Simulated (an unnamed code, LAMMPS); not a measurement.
# A frame of liquid Na(Br,F) from 1100 K (72 atoms): geometry optimisation, part 2 of 3

How does a frame of liquid Na(Br,F) from 1100 K (72 atoms) relax, and what do bonds, charges and levels look like afterwards?

unnamed code; Kohn-Sham DFT, PBE, PAW (set soft_2), plane waves.

The cell: 36 Na, 18 Br and 18 F. The starting topology of bonds comes from the classical model. The ion parameters were fitted for water, not for melts. The Brillouin zone is sampled at Γ only, in a cell whose shortest periodic width is 12 Å.

So far. Step 3 (Single point at the start): The r.m.s. force component of 0.30 eV/Å and the pressure of -1.8 GPa set the starting point.

## Step 4: Relaxation

The atoms are relaxed in the fixed cell, aiming at the force tolerance of the input.

The input, input.yaml:

```yaml
crystal:
  lattice:
    - [12.4798, 0.0, 0.0]
    - [0.0, 12.4798, 0.0]
    - [0.0, 0.0, 12.4798]
  atoms:
    [... the 72 atom lines of step 3 ...]
kpoints:
  mp_grid: { grid: [1, 1, 1] }
hamiltonian:
  xc: pbe
scf:
  occupations: { method: gaussian, width: 0.025 }
output:
  forces: true
relax:
  f_tol: 0.05
  max_steps: 200
```

The run is started by

```sh
> dft run input.yaml --threads 4 --pin off --max-ram 8192MiB --backend cpu --events-out ev --progress --plain --runs-dir out
```

Numbers of over 12 decimals in the logs are rounded to 6 here.

The program printed:

```text
[...]
Crystal: 72 atoms, lattice volume = 1943.672 Å³
Basis set: ecut = 420 eV, 37993 PW (Γ), exchange–correlation on 180×180×180 points (8 copies of the dense FFT grid, shifted against one another)
Bands: 360, of which v1, the nominal top of the filled ones, is band 288 counted from 1 (287 counted from 0)
Symmetry: 1 space group operations
[...]
k-points: 1
[...]
SCF iter   1: F=—  HF=-118247.523195 eV  |F-HF|=—  |Δ(HF+E_count)|=         —  Δρ=9.06e-4  dr2=2.87e-2  ethr=1.77e-3  ⟨swp⟩=6.0  Hψ=1412  notcnv=0  defer=48
[...]
SCF iter   6: F=-118247.508615 eV  HF=-118247.508611 eV  |F-HF|=4.59e-6  |Δ(HF+E_count)|=   2.30e-5  Δρ=1.82e-5  dr2=6.35e-6  ethr=1.09e-8  ⟨swp⟩=3.0  Hψ=903  notcnv=0
SCF 1 converged in 6 iterations: F = -118247.508615 eV  dr2 = 6.35e-6
[...]
relax step   1: F+E_penalty+E_count = -118247.50861518 eV  Δ(F+E_penalty+E_count) = +0.000e0 eV  max|allowed force component| = 1.016e0 eV/Å  Δτ_max = 0.0000 Å  (6 SCF iters, dr2 threshold 6.25e-5 eV, accepted)
[...]
relax step   2: F+E_penalty+E_count = -118250.59067724 eV  Δ(F+E_penalty+E_count) = -3.082e0 eV  max|allowed force component| = 5.734e-1 eV/Å  Δτ_max = 0.1949 Å  (7 SCF iters, dr2 threshold 6.45e-5 eV, accepted)
[...]
relax step   3: F+E_penalty+E_count = -118252.26422195 eV  Δ(F+E_penalty+E_count) = -1.674e0 eV  max|allowed force component| = 2.616e-1 eV/Å  Δτ_max = 0.1978 Å  (8 SCF iters, dr2 threshold 2.05e-5 eV, accepted)
relax step   4: F+E_penalty+E_count = -118253.10763495 eV  Δ(F+E_penalty+E_count) = -8.434e-1 eV  max|allowed force component| = 2.024e-1 eV/Å  Δτ_max = 0.2000 Å  (8 SCF iters, dr2 threshold 1.43e-5 eV, accepted)
relax step   5: F+E_penalty+E_count = -118253.70393725 eV  Δ(F+E_penalty+E_count) = -5.963e-1 eV  max|allowed force component| = 1.315e-1 eV/Å  Δτ_max = 0.1993 Å  (8 SCF iters, dr2 threshold 8.53e-6 eV, accepted)
relax step   6: F+E_penalty+E_count = -118254.07761124 eV  Δ(F+E_penalty+E_count) = -3.737e-1 eV  max|allowed force component| = 1.646e-1 eV/Å  Δτ_max = 0.1971 Å  (8 SCF iters, dr2 threshold 7.30e-6 eV, accepted)
relax step   7: F+E_penalty+E_count = -118254.37143220 eV  Δ(F+E_penalty+E_count) = -2.938e-1 eV  max|allowed force component| = 1.480e-1 eV/Å  Δτ_max = 0.2000 Å  (8 SCF iters, dr2 threshold 1.14e-5 eV, accepted)
relax step   8: F+E_penalty+E_count = -118254.62365547 eV  Δ(F+E_penalty+E_count) = -2.522e-1 eV  max|allowed force component| = 1.407e-1 eV/Å  Δτ_max = 0.1948 Å  (7 SCF iters, dr2 threshold 1.77e-5 eV, accepted)
relax step   9: F+E_penalty+E_count = -118254.79855052 eV  Δ(F+E_penalty+E_count) = -1.749e-1 eV  max|allowed force component| = 7.903e-2 eV/Å  Δτ_max = 0.1904 Å  (7 SCF iters, dr2 threshold 1.60e-5 eV, accepted)
relax step  10: F+E_penalty+E_count = -118254.93561841 eV  Δ(F+E_penalty+E_count) = -1.371e-1 eV  max|allowed force component| = 8.152e-2 eV/Å  Δτ_max = 0.1962 Å  (9 SCF iters, accepted)
relax step  11: F+E_penalty+E_count = -118255.03373930 eV  Δ(F+E_penalty+E_count) = -9.812e-2 eV  max|allowed force component| = 9.136e-2 eV/Å  Δτ_max = 0.1933 Å  (9 SCF iters, accepted)
relax step  12: F+E_penalty+E_count = -118255.12621507 eV  Δ(F+E_penalty+E_count) = -9.248e-2 eV  max|allowed force component| = 7.183e-2 eV/Å  Δτ_max = 0.2000 Å  (7 SCF iters, dr2 threshold 8.35e-6 eV, accepted)
relax step  13: F+E_penalty+E_count = -118255.17822972 eV  Δ(F+E_penalty+E_count) = -5.201e-2 eV  max|allowed force component| = 5.864e-2 eV/Å  Δτ_max = 0.1950 Å  (8 SCF iters, dr2 threshold 3.19e-6 eV, accepted)
relax step  14: F+E_penalty+E_count = -118255.20141050 eV  Δ(F+E_penalty+E_count) = -2.318e-2 eV  max|allowed force component| = 1.284e-1 eV/Å  Δτ_max = 0.1946 Å  (9 SCF iters, accepted)
relax step  15: F+E_penalty+E_count = -118255.24159429 eV  Δ(F+E_penalty+E_count) = -4.018e-2 eV  max|allowed force component| = 7.307e-2 eV/Å  Δτ_max = 0.2000 Å  (7 SCF iters, dr2 threshold 1.10e-5 eV, accepted)
relax step  16: F+E_penalty+E_count = -118255.27389211 eV  Δ(F+E_penalty+E_count) = -3.230e-2 eV  max|allowed force component| = 4.562e-2 eV/Å  Δτ_max = 0.1984 Å  (9 SCF iters, accepted)
relax step  17: F+E_penalty+E_count = -118255.29125093 eV  Δ(F+E_penalty+E_count) = -1.736e-2 eV  max|allowed force component| = 5.237e-2 eV/Å  Δτ_max = 0.1602 Å  (9 SCF iters, accepted)
relax step  18: F+E_penalty+E_count = -118255.30946057 eV  Δ(F+E_penalty+E_count) = -1.821e-2 eV  max|allowed force component| = 4.361e-2 eV/Å  Δτ_max = 0.1679 Å  (9 SCF iters, accepted)
relax step  19: F+E_penalty+E_count = -118255.32662125 eV  Δ(F+E_penalty+E_count) = -1.716e-2 eV  max|allowed force component| = 4.120e-2 eV/Å  Δτ_max = 0.1691 Å  (9 SCF iters, accepted)
[...]
relax step  20: F+E_penalty+E_count = -118255.34633835 eV  Δ(F+E_penalty+E_count) = -1.972e-2 eV  max|allowed force component| = 4.133e-2 eV/Å  Δτ_max = 0.1948 Å  (9 SCF iters, accepted)
SCF converged after 9 iterations
Free energy (F): -118255.346338 eV
[...]
Internal energy: -118255.346338 eV  (E = F + TS)
E sigma→0 (E₀):  -118255.346338 eV
Fermi energy:    1.590029 eV
[...]
--- Forces (eV/Å), atoms counted from 1 ---
  atom   1  Na    -0.00467220     0.00130009    -0.00427370
  atom   2  Na    -0.00096375     0.00696521    -0.00079235
  atom   3  Na    -0.00539025     0.01069655    -0.00285670
  atom   4  Na    -0.01189349     0.00606357     0.01586550
  atom   5  Na     0.01433348    -0.02947449    -0.00270212
  atom   6  Na    -0.00082737    -0.02393984     0.01771161
  atom   7  Na     0.00074135     0.00332705    -0.01509778
  atom   8  Na    -0.00031385     0.00453190    -0.00901912
  atom   9  Na     0.00186818     0.00377013    -0.00453385
  atom  10  Na    -0.00654897    -0.00283740     0.00434671
  atom  11  Na    -0.00953344    -0.01447329     0.02078737
  atom  12  Na    -0.00822343    -0.01164154    -0.00693954
  atom  13  Na     0.00489904     0.01214668     0.00424757
  atom  14  Na    -0.00712975    -0.00867346    -0.00677267
[...]
atom  71  F      0.00679693     0.00188368    -0.00009519
  atom  72  F      0.00581463     0.00664259     0.00065595
  max |Σ_I F_I| component: 2.80e-5 eV/Å
--- Relaxed structure (20 steps of the walk, 20 accepted, 0 SCFs on fresh bases) ---
  F+E_penalty+E_count = -118255.34633835 eV   max|allowed force component| = 4.133e-2 eV/Å
  atoms:
    - { symbol: Na, position: [0.152071, 0.099947, 0.534520] }
    - { symbol: Na, position: [0.849491, 0.902715, 0.875771] }
    - { symbol: Na, position: [0.940673, 0.520428, 0.505781] }
    - { symbol: Na, position: [0.610064, 0.173054, 0.421493] }
[...]
- { symbol: F, position: [0.164434, 0.051006, 0.368161] }
```

Wall time 5.7 min (4 threads of Arm Neoverse V1, shared host); peak memory 2.2 GiB.

Relaxation path:

```csv
step,energy less that of the first step (eV),largest force component (eV/Å)
1,0.0000,1.0156
2,-3.0821,0.5734
3,-4.7556,0.2616
4,-5.5990,0.2024
5,-6.1953,0.1315
6,-6.5690,0.1646
7,-6.8628,0.1480
8,-7.1150,0.1407
9,-7.2899,0.0790
10,-7.4270,0.0815
11,-7.5251,0.0914
12,-7.6176,0.0718
13,-7.6696,0.0586
14,-7.6928,0.1284
15,-7.7330,0.0731
16,-7.7653,0.0456
17,-7.7826,0.0524
18,-7.8008,0.0436
19,-7.8180,0.0412
20,-7.8377,0.0413
```

The atoms that moved most (Å):

```csv
atom,dx,dy,dz,length
Na6,1.823,-0.671,0.191,1.952
Na17,-0.760,1.368,0.699,1.714
Br37,0.803,0.430,-1.237,1.536
Br54,1.247,-0.421,0.371,1.367
Br46,-1.023,0.881,-0.010,1.351
Na21,-0.717,-0.801,0.797,1.338
Na26,1.277,-0.169,0.076,1.290
Na35,0.663,-0.246,1.068,1.281
```

The relaxation changed the energy by -109 meV/atom, and atoms moved by 0.83 Å r.m.s., 2.0 Å at most.

## Step 5: Distances and neighbours after relaxation

Bonds before and after, by the cutoffs listed below:

```csv
pair,bonds before,bonds after,mean before (Å),mean after (Å),spread before (Å),spread after (Å)
Na-Br,81,82,3.030,3.031,0.204,0.149
Na-F,78,79,2.499,2.315,0.201,0.128
```

Density 2.23 g/cm³, 27.00 Å³ an atom.

Pair distribution functions g(r), in bins of 0.2 Å:

```csv
r (Å),total,Na-Na,Na-Br,Na-F,Br-Br,Br-F,F-F
2.10,0.38,0.00,0.00,1.51,0.00,0.00,0.00
2.30,3.47,0.00,0.00,13.89,0.00,0.00,0.00
2.50,0.39,0.00,0.00,1.54,0.00,0.00,0.00
2.70,0.25,0.00,0.15,0.83,0.00,0.00,0.00
2.90,1.47,0.00,5.74,0.00,0.00,0.00,0.56
3.10,1.55,1.21,3.52,0.12,0.00,0.00,5.40
3.30,1.29,2.96,1.11,0.11,0.00,0.00,3.90
3.50,0.77,1.24,0.48,0.39,0.00,1.17,1.56
3.70,1.06,1.83,0.36,0.35,0.34,1.06,4.22
3.90,1.06,1.73,0.48,0.71,0.32,2.19,0.66
4.10,0.97,1.20,0.42,0.63,1.69,1.58,1.66
4.30,1.23,1.31,0.64,0.70,3.58,2.07,1.29
4.50,1.02,0.71,0.23,1.18,3.12,1.53,1.64
4.70,0.79,0.58,0.59,1.14,1.29,0.76,0.65
4.90,1.06,0.94,0.55,1.69,2.19,0.81,0.41
5.10,0.77,0.50,0.68,1.28,1.30,0.46,0.18
5.30,1.06,0.64,1.11,1.69,0.50,1.19,0.34
5.50,1.08,1.10,1.25,1.19,1.27,0.62,0.64
5.70,1.10,1.03,1.43,1.43,0.43,0.59,0.44
5.90,0.90,1.19,0.93,1.00,0.68,0.34,0.54
6.10,1.18,1.25,1.41,0.99,0.52,0.90,1.92
```

Bonds by pair of elements; cutoffs follow the first minimum of g(r), held within bounds set by covalent radii, and pairs that aren't listed don't count as bonded:

```csv
pair A-B,cutoff (Å),bonds,mean length (Å),spread (Å),shortest (Å),B about A,A about B
Na-Br,3.48,82,3.03,0.149,2.79,2.28,4.56
Na-F,2.97,79,2.31,0.128,2.17,2.19,4.39
```

How many atoms have how many bonded neighbours:

```csv
element,mean,3,4,5,6,7
Br,4.56,0,11,5,1,1
F,4.39,1,10,6,1,0
Na,4.47,0,23,9,4,0
```

Bond angles (no mean is given where the spread exceeds 20°):

```csv
angle,count,mean (°),spread (°)
Na-Br-Na,152,-,-
Na-F-Na,138,-,-
Br-Na-F,123,-,-
F-Na-F,84,-,-
Br-Na-Br,81,-,-
```

Bond length by coordination (bonds to H left out):

```csv
element,coordination,atoms,mean bond length (Å)
Br,4,11,2.97
Br,5,5,3.08
Br,6,1,3.14
Br,7,1,3.15
F,3,1,2.20
F,4,10,2.25
F,5,6,2.38
F,6,1,2.49
Na,4,23,2.67
Na,5,9,2.70
Na,6,4,2.70
```

For some of the pairs, g(r) has its first main peak near 3.3 Å (Na-Na), 3.0 Å (Na-Br), 2.3 Å (Na-F), 4.4 Å (Br-Br) and 3.2 Å (F-F). With the cutoffs above, 61 % of Br atoms have 4, 56 % of F atoms have 4 and 64 % of Na atoms have 4 bonded neighbours.

(Continued in part 3 of 3.)

[Logs are printed without paths, hosts, clocks, repeated set-up lines and the standing remarks that a program may print on its own settings, such as how far it seeks lower states.]

[Hosts, paths, dates, database ids (printed as entryN), source tags and the programs' standing remarks are cut or masked in the printed files.]
